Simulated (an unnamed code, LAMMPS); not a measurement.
# A ladder of settings on free surface of ionic liquid triethylsulfonium formate with water at 260 K (81 atoms), part 3 of 4

Aim: see how far forces, energy and gap of free surface of ionic liquid triethylsulfonium formate with water at 260 K (81 atoms) move when the settings change, and what each change costs. A setting counts as converged where the r.m.s. difference of forces stays under 1 % of the r.m.s. force.

unnamed code; Kohn-Sham DFT, PBE+D4, PAW (set soft_2), plane waves.

The cell: 21 C, 3 S, 50 H and 7 O. The network of contacts between molecules at the start is that of the classical potential that made the cell. Beside vacuum, support functions can miss their usual error bounds without a warning. Only the Γ point is sampled, in a cell whose shortest periodic width is 8 Å.

So far. Step 6 (Isolated slab (cell lengthened by the program)): Forces differ from the reference by 12 meV/Å r.m.s., 1.4 % of their size; the energy by +0.23 meV/atom and the gap by -0.30 eV. It took 37 s and 10 cycles; the reference's time can't be set against it, since the two runs asked for unlike analyses. Step 7 (Functional LDA (no dispersion)): Forces differ from the reference by 245 meV/Å r.m.s., 30 % of their size; the gap by +0.061 eV.

**8. Dispersion D3(BJ)**

One dispersion term is swapped for another; the reference holds D4. Such a term doesn't depend on the density, so the levels stay.

This step: Kohn-Sham DFT, PBE+D3(BJ), PAW (set soft_2), plane waves (unnamed code).

input.yaml

```yaml
crystal:
  lattice:
    - [8.39065, 0.0, 0.0]
    - [0.0, 8.39065, 0.0]
    - [0.0, 0.0, 21.10407]
  atoms:
    [... the 81 atom lines of step 3 ...]
kpoints:
  mp_grid: { grid: [1, 1, 1] }
hamiltonian:
  xc: pbe
  dispersion: d3bj
scf:
  occupations: { method: fixed }
output:
  forces: true
  populations: intrinsic
  dos:
    method: { smearing: { sigma: 0.15 } }
    de: 0.1
    projected: { site_lists: { C: [C], H: [H], O: [O], S: [S] } }
  eigenvalues: true
```

Command:

```
> dft run input.yaml --threads 4 --pin off --max-ram 8192MiB --backend cpu --events-out ev --progress --plain --runs-dir out
```

Numbers of over 12 decimals in the logs are rounded to 6 here.

Log:

```text
[...]
Crystal: 81 atoms, lattice volume = 1485.790 Å³
Basis set: ecut = 420 eV, 28931 PW (Γ), exchange–correlation on 120×120×288 points (8 copies of the dense FFT grid, shifted against one another)
Bands: 178, of which v1, the nominal top of the filled ones, is band 97 counted from 1 (96 counted from 0)
Symmetry: 1 space group operations
[...]
k-points: 1
[...]
SCF iter   1: F=—  HF=-12747.524129 eV  |F-HF|=—  |Δ(HF+E_count)|=         —  Δρ=5.29e-3  dr2=1.29e0  ethr=1.77e-3  ⟨swp⟩=5.0  Hψ=657  notcnv=0  defer=76
[...]
SCF iter   9: F=—  HF=-12747.040822 eV  |F-HF|=—  |Δ(HF+E_count)|=   1.59e-6  Δρ=6.25e-6  dr2=3.45e-7  ethr=2.01e-9  ⟨swp⟩=2.0  Hψ=202  notcnv=0  defer=73
SCF iter  10: F=-12747.040823 eV  HF=-12747.040823 eV  |F-HF|=2.42e-8  |Δ(HF+E_count)|=   3.01e-7  Δρ=1.93e-6  dr2=3.36e-8  ethr=5.15e-11  ⟨swp⟩=20.0  Hψ=1419  notcnv=0
SCF 1 converged in 10 iterations: F = -12747.040823 eV  dr2 = 3.36e-8
[...]
SCF converged after 10 iterations
Free energy (F): -12747.040823 eV
[...]
Internal energy: -12747.040823 eV  (E = F + TS)
E sigma→0 (E₀):  -12747.040823 eV
Fermi energy:    -1.469798 eV
[...]
Σ components = -12747.040823   (vs F -12747.040823, Δ=0.00e0)
--- Forces (eV/Å), atoms counted from 1 ---
  atom   1  C      1.99071892    -0.01109900     1.64321803
  atom   2  C     -1.81940698     0.40160656    -0.55117731
  atom   3  S      1.02956402     0.16098214    -0.66713182
  atom   4  C     -0.80902644     1.60981874    -0.56656388
[...]
atom  81  H     -0.21389937    -0.48107913     0.69437678
  max |Σ_I F_I| component: 8.39e-5 eV/Å
--- Band table (eV) ---
[...]
--- intrinsic populations: 81 sites ---
  site symbol       q [e]
     0      C      4.5388
     1      C      4.3860
     2      S      5.2550
[...]
80      H      0.6273
  spilling = -0.000000 (of n_electrons = 194.000000)
```

It took 9 s on 4 threads of Arm Neoverse V2, shared host; peak memory 1.2 GiB; 34 s of CPU time.

Forces differ from the reference by 2.6 meV/Å r.m.s., 0.32 % of their size.

**9. Cutoff 350 eV**

The basis is cut, and this run measures the price in accuracy. It goes from 420 to 350 eV.

This step: Kohn-Sham DFT, PBE+D4, PAW (set soft_2), plane waves (unnamed code).

input.yaml: that of step 8 with these lines changed.

```diff
@@ -11,3 +11,3 @@
   xc: pbe
-  dispersion: d3bj
+  dispersion: d4
 scf:
@@ -16,3 +16,3 @@
   forces: true
-  populations: intrinsic
+  populations: true
   dos:
@@ -22 +22,3 @@
   eigenvalues: true
+basis:
+  ecutwfc: "350 eV"
```

Log:

```text
Warning: basis.ecutwfc = 350 eV is below the records' recommended 420 eV, and the density's cutoff is lower with it unless basis.ecutrho_ratio is high enough to keep the records' density cutoff: compare with a run at a higher cutoff
[...]
Crystal: 81 atoms, lattice volume = 1485.790 Å³
Basis set: ecut = 350 eV, 22053 PW (Γ), exchange–correlation on 108×108×270 points (8 copies of the dense FFT grid, shifted against one another)
Bands: 178, of which v1, the nominal top of the filled ones, is band 97 counted from 1 (96 counted from 0)
Symmetry: 1 space group operations
[...]
k-points: 1
[...]
SCF iter   1: F=—  HF=-12745.512076 eV  |F-HF|=—  |Δ(HF+E_count)|=         —  Δρ=5.23e-3  dr2=1.24e0  ethr=1.77e-3  ⟨swp⟩=5.0  Hψ=654  notcnv=0  defer=78
[...]
SCF iter   9: F=—  HF=-12745.055939 eV  |F-HF|=—  |Δ(HF+E_count)|=   1.30e-6  Δρ=5.96e-6  dr2=3.28e-7  ethr=1.78e-9  ⟨swp⟩=2.0  Hψ=202  notcnv=0  defer=73
SCF iter  10: F=-12745.055939 eV  HF=-12745.055939 eV  |F-HF|=2.60e-8  |Δ(HF+E_count)|=   2.38e-7  Δρ=1.83e-6  dr2=3.25e-8  ethr=5.15e-11  ⟨swp⟩=19.0  Hψ=1422  notcnv=0
SCF 1 converged in 10 iterations: F = -12745.055939 eV  dr2 = 3.25e-8
[...]
SCF converged after 10 iterations
Free energy (F): -12745.055939 eV
[...]
Internal energy: -12745.055939 eV  (E = F + TS)
E sigma→0 (E₀):  -12745.055939 eV
Fermi energy:    -1.470016 eV
[...]
Σ components = -12745.055939   (vs F -12745.055939, Δ=0.00e0)
--- Forces (eV/Å), atoms counted from 1 ---
  atom   1  C      1.96698619    -0.01680103     1.63603764
  atom   2  C     -1.81888115     0.38992713    -0.52375991
  atom   3  S      1.02587288     0.16123279    -0.66828419
  atom   4  C     -0.82215629     1.65708356    -0.54318366
[...]
atom  81  H     -0.21153351    -0.47689346     0.68855587
  max |Σ_I F_I| component: 5.90e-5 eV/Å
--- Band table (eV) ---
[...]
--- Löwdin populations: 81 sites ---
  site symbol       q [e]
     0      C      4.4598
     1      C      4.3188
     2      S      5.2102
[...]
80      H      0.6173
  spilling = 0.014678 (of n_electrons = 194.000000)
```

Wall time 8.2 s (4 threads); peak memory 1 GiB.

The program notes that the cutoff lies under the one recommended for these potentials.

Forces differ from the reference by 25 meV/Å r.m.s., 3.0 % of their size, over a tolerance of 1 %; the energy by +21 meV/atom.

**10. Cutoff 250 eV**

A lower cutoff means fewer plane waves; the question is what that does to the forces. It goes from 420 to 250 eV.

input.yaml, the sections that differ from step 9:

```yaml
output:
  forces: true
  populations: intrinsic
  dos:
    method: { smearing: { sigma: 0.08 } }
    de: 0.1
    projected: { site_lists: { C: [C], H: [H], O: [O], S: [S] } }
  eigenvalues: true
basis:
  ecutwfc: "250 eV"
# crystal, kpoints, hamiltonian, scf: as in step 9
```

Log:

```text
[...]
Crystal: 81 atoms, lattice volume = 1485.790 Å³
Basis set: ecut = 250 eV, 13395 PW (Γ), exchange–correlation on 90×90×240 points (8 copies of the dense FFT grid, shifted against one another)
Bands: 178, of which v1, the nominal top of the filled ones, is band 97 counted from 1 (96 counted from 0)
Symmetry: 1 space group operations
[...]
k-points: 1
[...]
SCF iter   1: F=—  HF=-12719.329009 eV  |F-HF|=—  |Δ(HF+E_count)|=         —  Δρ=1.83e-2  dr2=2.12e0  ethr=1.77e-3  ⟨swp⟩=5.0  Hψ=653  notcnv=0  defer=77
[...]
SCF iter  10: F=-12718.883177 eV  HF=-12718.883177 eV  |F-HF|=4.80e-8  |Δ(HF+E_count)|=   9.66e-8  Δρ=2.12e-6  dr2=4.50e-8  ethr=5.15e-11  ⟨swp⟩=20.0  Hψ=1392  notcnv=0
SCF 1 converged in 10 iterations: F = -12718.883177 eV  dr2 = 4.50e-8
[...]
SCF converged after 10 iterations
Free energy (F): -12718.883177 eV
[...]
Internal energy: -12718.883177 eV  (E = F + TS)
E sigma→0 (E₀):  -12718.883177 eV
Fermi energy:    -1.469319 eV
[...]
--- Forces (eV/Å), atoms counted from 1 ---
  atom   1  C      2.39217202     0.13837942     1.83411136
  atom   2  C     -2.30574397     0.19660631    -0.66250658
  atom   3  S      1.08101301     0.20530208    -0.61513799
  atom   4  C     -0.56850914     1.30290640    -0.52379721
  atom   5  C     -0.95521541    -0.29320375     1.09493919
  atom   6  C     -0.10329321    -2.53033389     0.75993730
  atom   7  C     -0.33322721    -1.66563778     0.66903101
  atom   8  H      0.76352643    -0.44073254     0.53849182
  atom   9  H     -0.15733217     0.57200620    -0.05879046
  atom  10  H      0.49243146     0.25033731    -0.22433999
  atom  11  H     -0.92418159     0.72054451    -0.14639897
  atom  12  H     -0.41937887    -0.63134318    -0.57504705
  atom  13  H     -1.03113544    -1.56523193     1.05189394
  atom  14  H      0.96345124    -0.15803042    -1.65056550
[...]
atom  80  H     -0.29391071    -0.26797040    -0.90475993
  atom  81  H     -0.24990158    -0.59950255     0.84800245
  max |Σ_I F_I| component: 2.06e-5 eV/Å
--- Band table (eV) ---
[...]
--- intrinsic populations: 81 sites ---
  site symbol       q [e]
     0      C      4.5411
     1      C      4.3871
     2      S      5.2562
[...]
80      H      0.6172
  spilling = 0.000000 (of n_electrons = 194.000000)
```

Wall time 5.6 s (4 threads); peak memory 0.72 GiB; 21 s of CPU time.

Forces differ from the reference by 153 meV/Å r.m.s., 18 % of their size, far over a tolerance of 1 %; the energy by +344 meV/atom and the gap by +0.018 eV. The setting is coarser than the default on purpose.

**11. Functional BLYP+D4**

BLYP pairs Becke exchange with LYP correlation, a common choice for molecules and liquids; it tends to underbind solids. Besides, the parameters of the dispersion term change with the functional.

This step: Kohn-Sham DFT, BLYP+D4, PAW (set soft_2), plane waves (unnamed code).

input.yaml, the sections that differ from step 10:

```yaml
hamiltonian:
  xc: blyp
  dispersion: d4
output:
  forces: true
  populations: true
  dos:
    method: { smearing: { sigma: 0.15 } }
    de: 0.1
    projected: { site_lists: { C: [C], H: [H], O: [O], S: [S] } }
  eigenvalues: true
# crystal, kpoints, scf: as in step 10
# basis: removed
```

Log:

```text
[...]
Crystal: 81 atoms, lattice volume = 1485.790 Å³
Basis set: ecut = 420 eV, 28931 PW (Γ), exchange–correlation on 120×120×288 points (8 copies of the dense FFT grid, shifted against one another)
Bands: 178, of which v1, the nominal top of the filled ones, is band 97 counted from 1 (96 counted from 0)
Symmetry: 1 space group operations
[...]
k-points: 1
[...]
SCF iter   1: F=—  HF=-12792.343054 eV  |F-HF|=—  |Δ(HF+E_count)|=         —  Δρ=1.08e-2  dr2=2.11e0  ethr=1.77e-3  ⟨swp⟩=9.0  Hψ=958  notcnv=0  defer=77
[...]
SCF iter  10: F=—  HF=-12794.276142 eV  |F-HF|=—  |Δ(HF+E_count)|=   6.51e-7  Δρ=5.39e-6  dr2=2.82e-7  ethr=1.12e-9  ⟨swp⟩=3.0  Hψ=201  notcnv=0  defer=76
SCF iter  11: F=-12794.276142 eV  HF=-12794.276142 eV  |F-HF|=1.69e-8  |Δ(HF+E_count)|=   1.68e-8  Δρ=1.66e-6  dr2=2.12e-8  ethr=5.15e-11  ⟨swp⟩=22.0  Hψ=1527  notcnv=0
SCF 1 converged in 11 iterations: F = -12794.276142 eV  dr2 = 2.12e-8
[...]
SCF converged after 11 iterations
Free energy (F): -12794.276142 eV
[...]
Internal energy: -12794.276142 eV  (E = F + TS)
E sigma→0 (E₀):  -12794.276142 eV
Fermi energy:    -1.315437 eV
[...]
Σ components = -12794.276142   (vs F -12794.276142, Δ=0.00e0)
--- Forces (eV/Å), atoms counted from 1 ---
  atom   1  C      2.22665985     0.03669538     1.67756536
  atom   2  C     -1.84665201     0.63651416    -0.95889545
  atom   3  S      0.92101299     0.25076006    -0.27929023
  atom   4  C     -0.93019255     1.26468243    -0.86970305
[...]
atom  81  H     -0.22306061    -0.54466307     0.73787457
  max |Σ_I F_I| component: 6.20e-5 eV/Å
--- Band table (eV) ---
[...]
--- Löwdin populations: 81 sites ---
  site symbol       q [e]
     0      C      4.4352
     1      C      4.3014
     2      S      5.2057
[...]
80      H      0.6196
  spilling = 0.015109 (of n_electrons = 194.000000)
```

Run time: 11 s. Hardware: 4 threads; peak memory 1.2 GiB.

Forces differ from the reference by 126 meV/Å r.m.s., 15 % of their size; the gap by +0.017 eV.

**12. With hamiltonian.xc = "revpbe" and magnetization.spin_polarized = true**

This functional strengthens the gradient correction of exchange, which tends to weaken binding against PBE. Changed here: hamiltonian.xc = "revpbe" and magnetization.spin_polarized = true.

This step: Kohn-Sham DFT, revPBE+D4, PAW (set soft_2), plane waves (unnamed code).

input.yaml: that of step 11 with these lines changed.

```diff
@@ -10,3 +10,3 @@
 hamiltonian:
-  xc: blyp
+  xc: revpbe
   dispersion: d4
@@ -22 +22,3 @@
   eigenvalues: true
+magnetization:
+  spin_polarized: true
```

Log:

```text
[...]
Crystal: 81 atoms, lattice volume = 1485.790 Å³
Basis set: ecut = 420 eV, 28931 PW (Γ), exchange–correlation on 120×120×288 points (8 copies of the dense FFT grid, shifted against one another)
Bands: 178, of which v1, the nominal top of the filled ones, is band 97 counted from 1 (96 counted from 0)
Symmetry: 1 space group operations
[...]
k-points: 1
[...]
SCF iter   1: F=—  HF=-12837.437768 eV  |F-HF|=—  |Δ(HF+E_count)|=         —  Δρ=4.49e-2 (↑4.49e-2 ↓4.49e-2)  dr2=1.39e2  dr2_m=0.00e0  M=0.000 μB ∫|m|=0.000 μB  β_m=0.30  ethr=3.10e-3  ⟨swp⟩=4.0  Hψ=650  notcnv=0  defer=74
[...]
spin=Collinear: Resta preconditioning applied to the charge; magnetization (m = ρ↑ − ρ↓) channel mixes plain (no charge-response kernel on spin).
SCF iter   2: F=—  HF=-12803.310680 eV  |F-HF|=—  |Δ(HF+E_count)|=    3.41e1  Δρ=2.45e-2 (↑2.45e-2 ↓2.45e-2)  dr2=3.31e1  dr2_m=0.00e0  M=0.000 μB ∫|m|=0.000 μB  β_m=0.42  ethr=3.10e-3  ⟨swp⟩=4.0  Hψ=368  notcnv=0  defer=77
SCF iter   3: F=—  HF=-12794.028441 eV  |F-HF|=—  |Δ(HF+E_count)|=    9.28e0  Δρ=9.25e-3 (↑9.25e-3 ↓9.25e-3)  dr2=3.13e0  dr2_m=0.00e0  M=0.000 μB ∫|m|=0.000 μB  β_m=0.53  ethr=3.10e-3  ⟨swp⟩=3.0  Hψ=303  notcnv=0  defer=78
[...]
SCF iter  11: F=—  HF=-12793.394308 eV  |F-HF|=—  |Δ(HF+E_count)|=   2.90e-6  Δρ=2.81e-6 (↑2.81e-6 ↓2.81e-6)  dr2=3.23e-7  dr2_m=0.00e0  M=0.000 μB ∫|m|=0.000 μB  β_m=0.51  ethr=1.66e-9  ⟨swp⟩=2.0  Hψ=197  notcnv=0  defer=75
SCF iter  12: F=-12793.394309 eV  HF=-12793.394309 eV  |F-HF|=5.03e-8  |Δ(HF+E_count)|=   3.81e-7  Δρ=1.21e-6 (↑1.21e-6 ↓1.21e-6)  dr2=6.05e-8  dr2_m=0.00e0  M=0.000 μB ∫|m|=0.000 μB  ethr=5.15e-11  ⟨swp⟩=19.0  Hψ=1480  notcnv=0
SCF 1 converged in 12 iterations: F = -12793.394309 eV  dr2 = 6.05e-8
[...]
SCF converged after 12 iterations
Magnetization: 0.0000 μB (97.0000 up, 97.0000 down)
Absolute magnetization: 0.0000 μB (∫|ρ↑−ρ↓|)
[...]
Per-site moments (μB) at R_I (Å): [(0.0, 0.447733), (0.0, 0.441060), (0.0, 0.723512), (0.0, 0.431904), (0.0, 0.444237), (0.0, 0.450674), (0.0, 0.449434), (0.0, 0.447733), [...]
Free energy (F): -12793.394309 eV
[...]
Internal energy: -12793.394309 eV  (E = F + TS)
E sigma→0 (E₀):  -12793.394309 eV
Fermi energy:    -1.323833 eV
[...]
Σ components = -12793.394309   (vs F -12793.394309, Δ=0.00e0)
--- Forces (eV/Å), atoms counted from 1 ---
  atom   1  C      2.14145060     0.01437834     1.70236133
  atom   2  C     -1.94145137     0.39899199    -0.73061508
  atom   3  S      1.01776633     0.21817126    -0.53531886
  atom   4  C     -0.80050007     1.47636010    -0.66977271
[...]
atom  81  H     -0.21266732    -0.52612285     0.78663540
  max |Σ_I F_I| component: 5.47e-5 eV/Å
--- Band table (eV) ---
[...]
--- Löwdin populations: 81 sites ---
  site symbol       q [e]    m [muB]
     0      C      4.4483     0.0000
     1      C      4.3126     0.0000
     2      S      5.2122     0.0000
[...]
80      H      0.6188     0.0000
  spilling = 0.015187 (of n_electrons = 194.000000)
```

It took 11 s on 4 threads; peak memory 1.5 GiB; 42 s of CPU time.

The program notes that spin was on with no starting moments.

Forces differ from the reference by 61 meV/Å r.m.s., 7.3 % of their size; the gap by -0.027 eV. The run ended on the unpolarised solution; from a start without moments that doesn't show that none is preferred.

**13. The ladder side by side**

Differences are against the plane-wave reference (Kohn-Sham DFT, PBE+D4, PAW (set soft_2), plane waves), whose r.m.s. force component is 0.828 eV/Å. Energies are set beside the reference only for runs with its functional, potentials and electron count. Times are for 4 threads of Arm Neoverse V2, shared host. The reference's time includes ELF and grids, which some other runs skip.

```
                                                                run  Δ force, r.m.s. (meV/Å)  share of r.m.s. force (%)  Δ energy (meV/atom)  Δ gap (eV)  cycles     time  host memory (GiB)
                                                          reference                        -                          -                    -           -      10     11 s                1.2
                                           support functions medium                     6.05                      0.731                -3.69     -1.0e-4      18  1.9 min                3.1
                                               functional PBEsol+D4                      123                       14.8                    -       0.028      10    9.7 s                1.2
                     isolated slab (cell lengthened by the program)                     11.7                       1.42                0.233      -0.302      10     37 s                2.6
                                     functional LDA (no dispersion)                      245                       29.5                    -      0.0609      10    8.5 s                1.1
                                                  dispersion D3(BJ)                     2.65                      0.320                    -           0      10      9 s                1.2
                                                      cutoff 350 eV                     25.2                       3.04                 21.2      0.0031      10    8.2 s                1.0
                                                      cutoff 250 eV                      153                       18.5                  344       0.018      10    5.6 s               0.72
                                                 functional BLYP+D4                      126                       15.2                    -      0.0169      11     11 s                1.2
hamiltonian.xc = "revpbe" and magnetization.spin_polarized = true §                     60.5                       7.31                    -     -0.0266      12     11 s                1.5
```

§ No starting moments were typed, so this run doesn't test for magnetism.

(Part 3 of 4 ends here.)

[Logs are printed without paths, hosts, clocks, repeated set-up lines and the standing remarks that a program may print on its own settings, such as how far it seeks lower states.]

[Hosts, paths, dates, database ids (printed as entryN), source tags and the programs' standing remarks are cut or masked in the printed files.]
